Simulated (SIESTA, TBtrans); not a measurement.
**Transport through 5 atomic layers of InAs(001), As-terminated, between Mo(100) leads (relaxed at zero bias, lead layers held)**

A study of how the conductance of 5 atomic layers of InAs(001), As-terminated, between Mo(100) leads (relaxed at zero bias, lead layers held) changes with the level of theory. The current runs along the third cell vector; the first and last atoms are layers of the leads.

Method: PBE, numerical atomic orbitals (DZP), PseudoDojo norm-conserving files converted to PSML; other levels are named step by step, in the first sound run; inputs show where later runs differ, in SIESTA 5.4.2 and TBtrans 5.4.2.

## Step 1: Starting point

The cell holds 31 atoms: 26 Mo, 3 As and 2 In. Its edges and angles: a = 4.469 Å, b = 4.469 Å, c = 28.441 Å, α = 90.0°, β = 90.0°, γ = 90.0°. Regions: left electrode layer, 8 atoms (8 Mo); scattering region, 15 atoms (10 Mo, 3 As and 2 In); right electrode layer, 8 atoms (8 Mo). The structure's axis is c.

## Step 2: Relaxing the channel

Contact distances set the coupling to the leads, so they are relaxed before any transport step; the lead layers are held so that they stay copies of the electrode cell.

Contents of RELAX.fdf:

```
SystemLabel RELAX
NumberOfAtoms 31
NumberOfSpecies 3
%block ChemicalSpeciesLabel
  1 42 Mo
  2 33 As
  3 49 In
%endblock ChemicalSpeciesLabel
LatticeConstant 1.0 Ang
%block LatticeVectors
  4.468915 0.000000 0.000000
  0.000000 4.468915 0.000000
  0.000000 0.000000 28.440815
%endblock LatticeVectors
AtomicCoordinatesFormat Ang
%block AtomicCoordinatesAndAtomicSpecies
  0.000000 0.000000 0.790000 1
  2.234457 2.234457 0.790000 1
  2.234457 0.000000 2.370000 1
  0.000000 2.234457 2.370000 1
  0.000000 0.000000 3.950000 1
  2.234457 2.234457 3.950000 1
  2.234457 0.000000 5.530000 1
  0.000000 2.234457 5.530000 1
  0.000000 0.000000 7.110000 1
  2.234457 2.234457 7.110000 1
  2.234457 0.000000 8.690000 1
  0.000000 2.234457 8.690000 1
  0.000000 0.000000 10.393907 2
  2.234457 0.000000 11.912157 3
  2.234457 2.234457 13.430407 2
  0.000000 2.234457 14.948657 3
  0.000000 0.000000 16.466907 2
  2.234457 0.000000 18.170815 1
  0.000000 2.234457 18.170815 1
  0.000000 0.000000 19.750815 1
  2.234457 2.234457 19.750815 1
  2.234457 0.000000 21.330815 1
  0.000000 2.234457 21.330815 1
  0.000000 0.000000 22.910815 1
  2.234457 2.234457 22.910815 1
  2.234457 0.000000 24.490815 1
  0.000000 2.234457 24.490815 1
  0.000000 0.000000 26.070815 1
  2.234457 2.234457 26.070815 1
  2.234457 0.000000 27.650815 1
  0.000000 2.234457 27.650815 1
%endblock AtomicCoordinatesAndAtomicSpecies
XC.Functional GGA
XC.Authors PBE
PAO.BasisSize DZP
PAO.EnergyShift 0.01 Ry
PAO.SplitNorm 0.15
Mesh.Cutoff 200 Ry
ElectronicTemperature 1200 K
Spin non-polarized
MaxSCFIterations 100
SCF.MustConverge false
SCF.DM.Tolerance 0.001
SCF.H.Tolerance 0.01 eV
SCF.Mixer.Method Pulay
SCF.Mixer.Weight 0.1
SCF.Mixer.History 8
WriteMullikenPop 1
%block kgrid.MonkhorstPack
  3 0 0 0.0
  0 3 0 0.0
  0 0 1 0.0
%endblock kgrid.MonkhorstPack
MD.TypeOfRun Broyden
MD.Steps 14
MD.MaxForceTol 0.1 eV/Ang
MD.MaxDispl 0.15 Ang
Geometry.Must.Converge false
WriteForces true
WriteMDXmol true
%block Geometry.Constraints
  atom [1 -- 8]
  atom [24 -- 31]
%endblock Geometry.Constraints
```

Command:

```bash
$ OMP_NUM_THREADS=1 mpirun -n 4 siesta RELAX.fdf > relax.out
```

Output:

```text
[set-up: chosen lines alone; mixer, timer, moment and ruler lines and repeats of a warning are left out throughout]
                           *  WELCOME TO SIESTA  *
reinit: Reading from file RELAX.fdf
reinit: System Label: RELAX
Semicore shell(s) with  8 electrons included in the valence for Mo
Semicore shell(s) with 10 electrons included in the valence for As
Semicore shell(s) with 10 electrons included in the valence for In
%block PAO.Basis                 # Define Basis set
# WARNING: This information might be incomplete!
Mo                    5                    # Species label, number of l-shells
 n=4   0   1                         # n, l, Nzeta
   2.931
   1.000
 n=5   0   2                         # n, l, Nzeta
   7.780      5.825
   1.000      1.000
 n=4   1   1                         # n, l, Nzeta
   3.346
   1.000
 n=5   1   1                         # n, l, Nzeta
   7.780
   1.000
 n=4   2   2                         # n, l, Nzeta
   5.681      3.889
   1.000      1.000
As                    4                    # Species label, number of l-shells
 n=4   0   2                         # n, l, Nzeta
   4.878      3.442
   1.000      1.000
 n=4   1   2                         # n, l, Nzeta
   6.330      4.543
   1.000      1.000
 n=3   2   1                         # n, l, Nzeta
   2.547
   1.000
 n=4   2   1                         # n, l, Nzeta
   6.330
   1.000
In                    4                    # Species label, number of l-shells
 n=5   0   2                         # n, l, Nzeta
   6.130      4.466
   1.000      1.000
 n=5   1   2                         # n, l, Nzeta
   8.345      6.217
   1.000      1.000
 n=4   2   1                         # n, l, Nzeta
   3.597
   1.000
 n=5   2   1                         # n, l, Nzeta
   8.345
   1.000
%endblock PAO.Basis
siesta: System type = bulk
initatomlists: Number of atoms, orbitals, and projectors:     31   584   558
redata: Spin configuration                          = none
redata: Mesh Cutoff                                 =   200.0000 Ry
redata: Max. number of SCF Iter                     =      100
Total number of electrons:   435.000000
siesta: k-grid: Number of k-points = 5
  [ 1 -- 8 ]
  [ 24 -- 31 ]
                        Begin Broyden opt. move =      0
Attempting to read DM from file... Failed...
InitMesh: MESH = 40 x 40 x 250 = 400000
InitMesh: Mesh cutoff (required, used) =   200.000   213.549 Ry
[...]
iscf     Eharris(eV)        E_KS(eV)     FreeEng(eV)     dDmax    Ef(eV) dHmax(eV)
   scf:    1   -61561.065083   -61863.047561   -61863.620324  0.889317 -2.216315 45.983212
   scf:    2   -38613.704924   -54537.055716   -54538.072025  1.364815 -3.203502461.135167
   scf:    3   -60693.374210   -61882.673368   -61883.233339  1.516254 -2.680602 48.340881
   scf:    4   -61950.055550   -61929.884499   -61930.461027  0.178874 -2.682595 24.532323
   scf:    5   -61961.152707   -61949.077832   -61949.687164  0.087775 -2.768458 14.108953
   scf:    6   -61924.141776   -61949.124511   -61949.893005  0.223403 -3.100224 23.124822
   scf:    7   -61937.798893   -61950.654794   -61951.520904  0.103147 -3.256423 21.002889
   scf:    8   -61971.337268   -61965.519238   -61966.399476  0.101792 -3.447230  5.201186
   scf:    9   -61966.044665   -61966.252641   -61967.124369  0.020182 -3.462509  2.979684
   scf:   10   -61965.985381   -61966.282148   -61967.165930  0.020042 -3.478102  2.699411
   scf:   11   -61966.462248   -61966.470621   -61967.349348  0.008269 -3.491924  0.541287
   scf:   12   -61966.466243   -61966.473634   -61967.354960  0.003346 -3.500911  0.792124
[... 86 or more further cycles, with the geometry moves between them ...]
   scf:   11   -61967.487365   -61967.487321   -61968.314552  0.000104 -3.478377  0.006522
SCF Convergence by DM+H criterion
max |DM_out - DM_in|         :     0.0001043452
max |H_out - H_in|      (eV) :     0.0065219374
SCF cycle converged after 11 iterations
[...]
siesta: E_KS(eV) =           -61967.4873
[...]
Max    0.112545    constrained
[...]
Begin Broyden opt. move =      7
[...]
InitMesh: MESH = 40 x 40 x 250 = 400000
InitMesh: Mesh cutoff (required, used) =   200.000   213.549 Ry
[...]
iscf     Eharris(eV)        E_KS(eV)     FreeEng(eV)     dDmax    Ef(eV) dHmax(eV)
   scf:    1   -61962.709119   -61966.186418   -61967.025080  0.039398 -3.466950  5.589858
   scf:    2    35265.102160   -29616.687838   -29617.738259  2.162976 -2.967630943.562356
   scf:    3   -62090.379926   -61961.365146   -61962.165965  2.155025 -3.478489 13.517247
   scf:    4   -61967.479920   -61967.303358   -61968.126797  0.038023 -3.488452  1.595335
   scf:    5   -61967.302658   -61967.461612   -61968.284113  0.013719 -3.478584  1.059687
   scf:    6   -61967.484756   -61967.487772   -61968.311513  0.004509 -3.478565  0.517807
   scf:    7   -61967.495292   -61967.494187   -61968.317959  0.001936 -3.478622  0.261529
   scf:    8   -61967.497365   -61967.496366   -61968.320028  0.000679 -3.478531  0.106498
   scf:    9   -61967.496212   -61967.496700   -61968.320197  0.000643 -3.478275  0.072321
   scf:   10   -61967.496825   -61967.496800   -61968.320378  0.000204 -3.478293  0.029658
   scf:   11   -61967.496727   -61967.496779   -61968.320415  0.000120 -3.478320  0.004541
SCF Convergence by DM+H criterion
max |DM_out - DM_in|         :     0.0001196837
max |H_out - H_in|      (eV) :     0.0045410883
SCF cycle converged after 11 iterations
[...]
siesta: E_KS(eV) =           -61967.4968
[...]
Max    0.092084    constrained
[...]
outcoor: Relaxed atomic coordinates (Ang):
[...]
siesta: Final energy (eV):
siesta:  Band Struct. =  -12121.177394
siesta:       Kinetic =   24187.783064
siesta:       Hartree =   39700.525927
siesta:         Edftu =       0.000000
siesta:       Eso     =       0.000000
siesta:    Ext. field =       0.000000
siesta:         Exch. =   -9585.921919
siesta:         Corr. =    -724.706301
siesta:     Bulk bias =       0.000000
siesta:   Exch.-corr. =  -10310.628220
siesta:  Ion-electron = -106218.868758
siesta:       Ion-ion =   -9326.308792
siesta:       Ekinion =       0.000000
siesta: D3 dispersion =       0.000000
siesta:         Total =  -61967.496779
siesta:         Fermi =      -3.478320
siesta: Atomic forces (eV/Ang):
siesta:      1   -0.000006   -0.000006   -0.018343
siesta:      2    0.000005    0.000005    0.037062
siesta:      3    0.000004   -0.000008   -0.085765
siesta:      4   -0.000007    0.000004   -0.203905
siesta:      5   -0.000005   -0.000004    0.417883
siesta:      6    0.000000    0.000000    0.466209
siesta:      7    0.000011    0.000004   -0.489541
siesta:      8    0.000003    0.000011   -0.373008
siesta:      9   -0.000002   -0.000000   -0.029478
siesta:     10   -0.000008   -0.000010   -0.027916
siesta:     11    0.000007    0.000004   -0.036033
siesta:     12    0.000003    0.000003   -0.001674
siesta:     13   -0.000005    0.000002    0.080497
siesta:     14    0.000004   -0.000001    0.039757
siesta:     15    0.000001    0.000001    0.002578
siesta:     16   -0.000001    0.000000   -0.028516
siesta:     17   -0.000000   -0.000002   -0.051362
siesta:     18    0.000001   -0.000002    0.055558
siesta:     19   -0.000001    0.000000    0.092084
siesta:     20   -0.000001   -0.000002    0.082472
siesta:     21   -0.000001   -0.000000    0.073898
siesta:     22   -0.000001   -0.000001    0.036000
siesta:     23   -0.000000   -0.000000    0.063596
siesta:     24   -0.000007   -0.000007   -0.316794
siesta:     25    0.000003    0.000003   -0.423834
siesta:     26   -0.000001   -0.000007    0.375504
siesta:     27   -0.000006   -0.000001    0.274936
siesta:     28   -0.000006   -0.000006   -0.007049
siesta:     29    0.000005    0.000005   -0.051720
siesta:     30    0.000005   -0.000007    0.001981
siesta:     31   -0.000006    0.000005    0.025714
siesta: ----------------------------------------
siesta:    Tot   -0.000014   -0.000014   -0.019209
[...]
WARNING: BASIS_ENTHALPY and BASIS_HARRIS_ENTHALPY files are deprecated. They will be removed in future releases.
[...]
Mulliken Atomic Populations:
Atom #   charge [q] valence [e]  Species
     1    -0.000002   14.000002  Mo
     2    -0.004098   14.004098  Mo
     3     0.002186   13.997814  Mo
     4     0.000976   13.999024  Mo
     5     0.007132   13.992868  Mo
     6    -0.012754   14.012754  Mo
     7    -0.002342   14.002342  Mo
     8     0.012350   13.987650  Mo
     9     0.006980   13.993020  Mo
    10    -0.223787   14.223787  Mo
    11     0.187336   13.812664  Mo
    12     0.062190   13.937810  Mo
    13     0.009637   14.990363  As
    14    -0.197911   13.197911  In
    15     0.298503   14.701497  As
    16    -0.198316   13.198316  In
    17     0.008139   14.991861  As
    18     0.062245   13.937755  Mo
    19     0.185526   13.814474  Mo
    20     0.007977   13.992023  Mo
    21    -0.221264   14.221264  Mo
    22     0.012288   13.987712  Mo
    23    -0.001423   14.001423  Mo
    24     0.006780   13.993220  Mo
    25    -0.012431   14.012431  Mo
    26    -0.001513   14.001513  Mo
    27     0.002290   13.997710  Mo
    28     0.001816   13.998184  Mo
    29    -0.002211   14.002211  Mo
    30     0.001718   13.998282  Mo
    31     0.001980   13.998020  Mo
--------------------
 Total    -0.000000
[...]
Job completed
Job completed
```

Run time: 5.3 min. Hardware: 4 MPI ranks of Intel Xeon Platinum 8488C (Sapphire Rapids), shared host; peak memory 1.2 GiB.

Relaxation path:

```csv
step,energy less that of the first step (eV)
1,0.0000
2,-0.1923
3,-0.7842
4,-0.8204
5,-0.8816
6,-0.9610
7,-0.9898
```

The atoms that moved most (Å):

```csv
atom,dx,dy,dz,length
As17,0.000,0.000,0.419,0.419
As13,0.000,0.000,-0.415,0.415
Mo18,0.000,0.000,0.109,0.109
Mo12,0.000,0.000,-0.100,0.100
Mo19,0.000,0.000,0.061,0.061
In16,0.000,0.000,0.058,0.058
In14,0.000,0.000,-0.055,0.055
Mo11,0.000,0.000,-0.051,0.051
```

The relaxed structure:

```xyz
31
Lattice="4.4689 0.0000 0.0000 0.0000 4.4689 0.0000 0.0000 0.0000 28.4408" Properties=species:S:1:pos:R:3 pbc="T T T"
Mo    0.0000    0.0000    0.7900
Mo    2.2345    2.2345    0.7900
Mo    2.2345    0.0000    2.3700
Mo    0.0000    2.2345    2.3700
Mo    0.0000    0.0000    3.9500
Mo    2.2345    2.2345    3.9500
Mo    2.2345    0.0000    5.5300
Mo    0.0000    2.2345    5.5300
Mo    0.0000    0.0000    7.0915
Mo    2.2345    2.2345    7.1550
Mo    2.2345    0.0000    8.6395
Mo    0.0000    2.2345    8.5901
As    0.0000    0.0000    9.9792
In    2.2345    0.0000   11.8567
As    2.2345    2.2345   13.4318
In    0.0000    2.2345   15.0062
As    0.0000    0.0000   16.8860
Mo    2.2345    0.0000   18.2801
Mo    0.0000    2.2345   18.2321
Mo    0.0000    0.0000   19.7756
Mo    2.2345    2.2345   19.7117
Mo    2.2345    0.0000   21.3601
Mo    0.0000    2.2345   21.3695
Mo    0.0000    0.0000   22.9108
Mo    2.2345    2.2345   22.9108
Mo    2.2345    0.0000   24.4908
Mo    0.0000    2.2345   24.4908
Mo    0.0000    0.0000   26.0708
Mo    2.2345    2.2345   26.0708
Mo    2.2345    0.0000   27.6508
Mo    0.0000    2.2345   27.6508
```

This step gave:

```yaml
free_energy: -61968.3204 eV
fermi_energy: -3.478 eV
orbitals: 584
largest_force_component_on_a_free_atom: 0.09208 eV/Å
geometry_steps: 8
```

The path lists 7 of the run's 8 geometries; the energy of the last one is missing from the table. From the first geometry to the last the energy changes by -0.999 eV.

(Continued in part 2 of 3.)

[Logs are printed without paths, hosts, clocks, repeated set-up lines and the standing remarks that a program may print on its own settings, such as how far it seeks lower states.]

[Hosts, paths, dates, database ids (printed as entryN), source tags and the programs' standing remarks are cut or masked in the printed files.]

[The hand estimate by Mott's formula is printed only where it lies within 25 % of the full integral.]
